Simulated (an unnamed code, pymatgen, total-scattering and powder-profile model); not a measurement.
# AsSF from bulk to particle

Space group P3m1 (no. 156), a = 3.5041 Å, c = 5.1876 Å.

| site | atom | x | y | z |
| --- | --- | --- | --- | --- |
| 1a | As | 0 | 0 | 0.9775 |
| 1b | S | 1/3 | 2/3 | 0.2432 |
| 1c | F | 2/3 | 1/3 | 0.7670 |

The structure is made up (other elements in a known structure type) and was relaxed with DFT (r2SCAN) in that symmetry; it need not be stable.

The strongest bulk X-ray lines for comparison, Q = 2π/d in Å⁻¹: 1.211 (001), 2.071 (100), 2.399 (011), 2.422 (002), 3.187 (102), 3.586 (110), 3.634 (003), 3.785 (111), 4.141 (200), 4.182 (103), 4.314 (201), 4.328 (112), 4.797 (202).

Particles are cut from the crystal about its first atom and not relaxed, so they need not be stoichiometric, and a nominal size takes in whole layers of atoms alone. The x-ray intensity is calculated by the Debye equation, I(Q) = Σ fi fj sin(Qr)/(Qr), with B = 0.69 Å², in vacuum. Maxima above Q = 0.8 Å⁻¹ and a tenth of the highest that stand out by 2 % of it or more (shoulders and weak bumps aren't listed), 20 at most, are given as Q in Å⁻¹ (height with the highest as 100, FWHM above the lower neighbouring dip in Å⁻¹, a dash where overlap or the end of the range hides it). Those well below the first Bragg line are fringes of the particle's shape; in small particles that line itself broadens and may shift down.

A sphere (diameter 10 Å), As7S9F9, 25 atoms:

1.20 (67, -), 2.27 (100, -), 3.49 (75, -), 5.82 (43, -), 7.44 (25, -).

A sphere (diameter 12 Å), As9S18F18, 45 atoms:

1.13 (70, 0.58), 2.31 (100, 0.57), 3.31 (73, -), 5.97 (38, -), 7.38 (22, -).

A rod (diameter 7.2 Å, length along c 28.8 Å), As35S18F15, 68 atoms:

1.25 (100, 0.23), 2.33 (71, 0.64), 3.21 (49, -), 4.15 (40, -), 4.86 (23, -), 5.28 (25, -), 7.49 (16, 0.56).

Another particle, a sphere, gives: 1.19 (68, 0.44), 2.37 (100, 0.39), 3.18 (60, -), 3.64 (51, -), 4.24 (41, -), 4.81 (26, 0.30), 5.54 (29, -), 6.02 (31, -), 7.29 (17, -).

**Question.** How large is it?

Scherrer's relation in Q reads D ≈ 2π × 0.9/ΔQ. The narrowest strong maximum with a readable width, at 4.81 Å⁻¹ with ΔQ = 0.30 Å⁻¹, gives 19 Å. That is rough: merged lines widen a maximum, a width read above overlapping tails runs narrow, and for a sphere the mean column length is 3/4 of the diameter; in other shapes each line measures the size along its own normal. The particle was a sphere (diameter 20 Å), As69S78F75, 222 atoms.

Small-angle scattering of one of these particles (intensity per atom):

```
Q (Å⁻¹)         I
  0.020  1.24e+04
  0.024  1.24e+04
  0.029  1.23e+04
  0.036  1.23e+04
  0.043  1.22e+04
  0.053  1.22e+04
  0.064  1.21e+04
  0.078  1.19e+04
  0.094  1.17e+04
  0.115  1.14e+04
  0.139  1.09e+04
  0.169  1.03e+04
  0.205  9.36e+03
  0.249  8.17e+03
  0.303  6.65e+03
  0.367  4.86e+03
  0.446  2.99e+03
  0.542  1.36e+03
  0.658       362
  0.798      82.8
  0.969       165
  1.177       198
  1.429       160
```

Q: What do the Guinier range and the first minimum give?

ln I against Q² below Q Rg ≈ 1.1 gives Rg = 4.5 Å (from the coordinates, 4.4 Å). A uniform sphere has Rg = √(3/5) R, so R ≈ 5.8 Å, and its first minimum at QR = 4.49; the minimum of the full curve, at 0.804 Å⁻¹, gives R ≈ 5.6 Å. It is the sphere (diameter 12 Å).

Measured cost of this study's runs, whether or not they are used above (AsSF), all on 4 threads of Intel Xeon 6975P-C (Granite Rapids), shared host:

| program | run | level | atoms | k-mesh | cutoff | wall time |
| --- | --- | --- | --- | --- | --- | --- |
| pymatgen | X-ray powder pattern | – | – | – | – | 1.3 s |
| unnamed code | cell relaxation | r2SCAN | 3 | 8×8×5 | 500 eV | 19 s |

[Logs are printed without paths, hosts, clocks, repeated set-up lines and the standing remarks that a program may print on its own settings, such as how far it seeks lower states.]

[A formula made up here can match a known compound.]
